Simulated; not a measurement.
# SnS2 (2H monolayer): band edges against the vacuum level

Wanted: ionisation potential and electron affinity of SnS2 (2H monolayer) from density functionals and G0W0.

Main program and level: unnamed code; density functionals and G0W0, plane waves, PAW, Coulomb interaction cut off across the vacuum.

Most raw output is cut from this account.

## Step 1: Starting point

The cell holds 3 atoms: 1 Sn and 2 S. Its edges and angles: a = 3.614 Å, b = 3.614 Å, c = 29.700 Å, α = 90.0°, β = 90.0°, γ = 120.0°. Vacuum lies along c.

The structure was relaxed with PBE. The runs that relaxed it are not among those shown. The Coulomb interaction is cut off across the vacuum.

## Step 2: PBE, 6×6×1 mesh

The cheap functional maps the bands first; the places of the edges decide which points the dearer methods must see.

This step: DFT, PBE, plane waves, PAW; PAW set soft_1.

Contents of input.yaml:

```yaml
crystal:
  lattice:
    - [3.614401902, 0.0, 0.0]
    - [-1.807200951, 3.1301638666, 0.0]
    - [0.0, 0.0, 29.7]
  atoms:
    - { symbol: Sn, position: [0.3333333333, 0.6666666667, 0.5] }
    - { symbol: S, position: [0.6666666667, 0.3333333333, 0.5544052191] }
    - { symbol: S, position: [0.6666666667, 0.3333333333, 0.4455947809] }
  periodic: [true, true, false]
kpoints:
  mp_grid: { grid: [6, 6, 1] }
  band_path:
    path:
      - [0, 0, 0]
      - [0.5, 0, 0]
      - [0.3333333333333, 0.3333333333333, 0]
      - [0, 0, 0]
    npoints: 10
hamiltonian:
  xc: pbe
  pseudopotentials: { kind: paw, paw: { folder: soft_1 } }
scf:
  occupations: { method: fermi_dirac, width: 0.02 }
  n_extra_bands: 5
output:
  eigenvalues: true
  forces: true
  stress: true
  write_density: true
  write_potential: true
  elf: true
  volumetric_format: npy
```

The run is started by

```bash
$ dft run input.yaml --threads 4 --pin off --max-ram 17510MiB --backend cpu --events-out ev --progress --plain --runs-dir out
```

It took 3.8 s on 4 threads of Arm Neoverse V1, shared host; peak memory 0.54 GiB; 14 s of CPU time.

This step gave:

| Item | Value |
| --- | --- |
| filled bands | 13 |
| gap | 0.7794 eV |
| valence top at | Γ |
| conduction bottom at | M |
| least direct gap | 1.065 eV |
| cell height | 29.70 Å |
| thickness between outer atoms | 3.232 Å |
| ionisation potential (top face) | 6.420 eV |
| electron affinity (top face) | 5.640 eV |

The gap is indirect, with the least direct gap 0.29 eV higher.

Table of planar mean of the electrostatic potential energy by height above the sheet's middle:

| height above the sheet's middle (Å) | planar mean of the electrostatic potential energy (eV) |
| --- | --- |
| -5.0 | -0.00126 |
| -4.5 | -0.00571 |
| -4.0 | -0.0257 |
| -3.5 | -0.121 |
| -3.0 | -0.561 |
| -2.5 | -2.66 |
| -2.0 | -9.21 |
| -1.5 | -11.7 |
| -1.0 | -10.2 |
| -0.5 | -12.6 |
| 0.0 | -12.2 |
| 0.5 | -12.6 |
| 1.0 | -10.2 |
| 1.5 | -11.7 |
| 2.0 | -9.21 |
| 2.5 | -2.66 |
| 3.0 | -0.561 |
| 3.5 | -0.121 |
| 4.0 | -0.0257 |
| 4.5 | -0.00571 |
| 5.0 | -0.00126 |

## Step 3: HSE06, 6×6×1 mesh

The screened hybrid is the usual rung above semilocal functionals: a quarter of exact exchange, cut off beyond a few ångström.

This step: DFT, HSE06, plane waves, PAW; PAW set soft_1.

input.yaml, as its differences from that of step 2:

```diff
@@ -13,18 +13,13 @@
   band_path:
-    path:
-      - [0, 0, 0]
-      - [0.5, 0, 0]
-      - [0.3333333333333, 0.3333333333333, 0]
-      - [0, 0, 0]
-    npoints: 10
+    path: [[0.0, 0.0, 0.0], [0.5, 0.0, 0.0], [0.3333333333, 0.3333333333, 0.0]]
+    npoints: 1
 hamiltonian:
-  xc: pbe
+  xc: hse06
   pseudopotentials: { kind: paw, paw: { folder: soft_1 } }
 scf:
-  occupations: { method: fermi_dirac, width: 0.02 }
+  occupations: { method: fixed }
   n_extra_bands: 5
+  convergence: { dr2_threshold: 1.0e-10 }
 output:
   eigenvalues: true
-  forces: true
-  stress: true
   write_density: true
```

Wall time 50 s (4 threads); peak memory 4.1 GiB.

This step gave:

```
gap                             : 1.508 eV
valence top at                  : Γ
conduction bottom at            : M
least direct gap                : 1.837 eV
cell height                     : 29.70 Å
thickness between outer atoms   : 3.232 Å
ionisation potential (top face) : 6.993 eV
electron affinity (top face)    : 5.485 eV
exact-exchange fraction         : 0.25
```

The gap stands +0.73 eV against PBE.

## Step 4: PBE0, 6×6×1 mesh

PBE0 keeps its quarter of exact exchange at all distances, which suits crystals with ε∞ near 4 best.

This step: DFT, PBE0, plane waves, PAW; PAW set soft_1.

input.yaml, as its differences from that of step 3:

```diff
@@ -16,3 +16,3 @@
 hamiltonian:
-  xc: hse06
+  xc: pbe0
   pseudopotentials: { kind: paw, paw: { folder: soft_1 } }
@@ -21,8 +21,3 @@
   n_extra_bands: 5
-  convergence: { dr2_threshold: 1.0e-10 }
 output:
   eigenvalues: true
-  write_density: true
-  write_potential: true
-  elf: true
-  volumetric_format: npy
```

Wall time 48 s (4 threads); peak memory 4.1 GiB; 2.9 min of CPU time.

This step gave:

```yaml
gap: 2.214 eV
valence_top_at: Γ
conduction_bottom_at: M
least_direct_gap: 2.520 eV
ionisation_potential_top_face: 7.361 eV
electron_affinity_top_face: 5.147 eV
```

The gap stands +1.43 eV against PBE.

## Step 5: G0W0@PBE, 120 bands, 6×6×1 mesh

Now the one-shot GW correction: screening in the RPA, then the self-energy of the levels asked for. This step takes PAW set soft_1 files.

This step: G0W0 on PBE, plane waves, PAW; PAW set soft_1.

input.yaml, as its differences from that of step 4:

```diff
@@ -12,7 +12,4 @@
   mp_grid: { grid: [6, 6, 1] }
-  band_path:
-    path: [[0.0, 0.0, 0.0], [0.5, 0.0, 0.0], [0.3333333333, 0.3333333333, 0.0]]
-    npoints: 1
 hamiltonian:
-  xc: pbe0
+  xc: pbe
   pseudopotentials: { kind: paw, paw: { folder: soft_1 } }
@@ -20,4 +17,7 @@
   occupations: { method: fixed }
-  n_extra_bands: 5
-output:
-  eigenvalues: true
+gw:
+  n_empty_bands: 107
+  ecut_chi: 27.0
+  qp_bands: [v2, c2]
+  qp_kpoints: band_edges
+  screening: { model: contour_deformation }
```

Elapsed: 25 s, on 4 threads; peak memory 1 GiB.

Numbers from this step:

```
bands summed                                 : 120
plane waves in the screening matrix          : 127
G0W0 gap on the mesh                         : 1.941 eV
k of the valence top                         : 0, 0, 0
k of the conduction bottom                   : 0, -0.5, 0
starting gap on the mesh                     : 0.7794 eV
least direct G0W0 gap on the computed points : 2.188 eV
```

The gap on the mesh goes from 0.78 eV to 1.94 eV, a correction of +1.16 eV. Between the two edge states, bare exchange in place of the xc potential would open the gap by 5.68 eV, and correlation takes back 4.51 eV.

## Step 6: G0W0@PBE, 315 bands, 6×6×1 mesh

Bands and screening cutoff are moved together, since each hides the error of the other.

input.yaml, as its differences from that of step 5:

```diff
@@ -18,4 +18,4 @@
 gw:
-  n_empty_bands: 107
-  ecut_chi: 27.0
+  n_empty_bands: 302
+  ecut_chi: 54.0
   qp_bands: [v2, c2]
```

The job ended after 2 min (4 threads; peak memory 2.7 GiB; 7.5 min of CPU time).

Numbers from this step:

| Item | Value |
| --- | --- |
| bands summed | 315 |
| plane waves in the screening matrix | 299 |
| G0W0 gap on the mesh | 1.931 eV |
| k of the valence top | 0, 0, 0 |
| k of the conduction bottom | 0, -0.5, 0 |
| starting gap on the mesh | 0.7794 eV |
| least direct G0W0 gap on the computed points | 2.199 eV |

Against the run with 6×6×1 mesh, 107 empty bands, screening to 27 eV, PAW set soft_1 files, the gap moves by −0.010 eV.

## Step 7: G0W0@PBE, 664 bands, 6×6×1 mesh

input.yaml, as its differences from that of step 6:

```diff
@@ -17,5 +17,6 @@
   occupations: { method: fixed }
+  convergence: { dr2_threshold: 1.0e-10 }
 gw:
-  n_empty_bands: 302
-  ecut_chi: 54.0
+  n_empty_bands: 651
+  ecut_chi: 90.0
   qp_bands: [v2, c2]
```

Wall time 10 min (4 threads); peak memory 7.5 GiB; 40 min of CPU time.

Numbers from this step:

| Quantity | Value |
| --- | --- |
| bands summed | 664 |
| plane waves in the screening matrix | 639 |
| G0W0 gap on the mesh | 1.963 eV |
| k of the valence top | 0, 0, 0 |
| k of the conduction bottom | 0, -0.5, 0 |
| starting gap on the mesh | 0.7794 eV |
| least direct G0W0 gap on the computed points | 2.234 eV |

Against the run with 6×6×1 mesh, 302 empty bands, screening to 54 eV, PAW set soft_1 files, the gap moves by +0.03 eV.

## Step 8: Edges on one scale

Energies in eV below the vacuum level of the top face. Times are wall times on 4 threads of Arm Neoverse V1, shared host, good to a factor of about two.

| level | mesh | ionisation potential | electron affinity | difference | time |
| --- | --- | --- | --- | --- | --- |
| PBE | 6×6×1 | 6.42 | 5.64 | 0.78 | 3.8 s |
| HSE06 | 6×6×1 | 6.99 | 5.48 | 1.51 | 50 s |
| PBE0 | 6×6×1 | 7.36 | 5.15 | 2.21 | 48 s |
| G0W0@PBE, 120 bands | 6×6×1 | 6.47 | 4.53 | 1.94 | 25 s |
| G0W0@PBE, 315 bands | 6×6×1 | 6.76 | 4.83 | 1.93 | 2 min |
| G0W0@PBE, 664 bands | 6×6×1 | 7.00 | 5.04 | 1.96 | 10 min |

## Step 9: Outcome

```yaml
pbe: IP 6.42 eV, EA 5.64 eV
hse06: IP 6.99 eV, EA 5.48 eV
pbe0: IP 7.36 eV, EA 5.15 eV
g0w0_pbe_664_bands_short_of_the_band_limit: IP 7.00 eV, EA 5.04 eV
estimated_g0w0_limit: IP 7.22 eV, EA 5.23 eV
known_limits: not at the basis limit; coarse mesh for a sheet; no spin-orbit coupling
```

From 120 to 664 bands the ionisation potential grows by +0.53 eV while the gap changes by +0.02 eV. A line in one over the bands estimates limits of 7.22 eV and 5.23 eV; the pair below gives 6.93 eV for the first, so the estimate is still climbing and is likely low. Against PBE, G0W0 at that limit moves the valence edge by −0.80 eV and the conduction edge by +0.41 eV. Absolute G0W0 levels, the valence edge above all, usually converge more slowly with bands than the gap, and all values hold for this one mesh. The mesh in the plane is coarse for a sheet; gap and any exciton binding can still move on denser ones. The many-body steps are scalar-relativistic: spin-orbit coupling is not in them.

[Paths, hosts, dates, memory and timing lines, banners, echoed tables and standing remarks are left out of the program output.]

[Logs are printed without paths, hosts, clocks, repeated set-up lines and the standing remarks that a program may print on its own settings, such as how far it seeks lower states.]

[Runs of the session that timed out or met a known fault of the program may be left out.]

[Cells called generated may have been cut or substituted from an entry of the Crystallography Open Database or the Materials Project.]

[Hosts, paths, dates, database ids (printed as entryN), source tags and the programs' standing remarks are cut or masked in the printed files.]
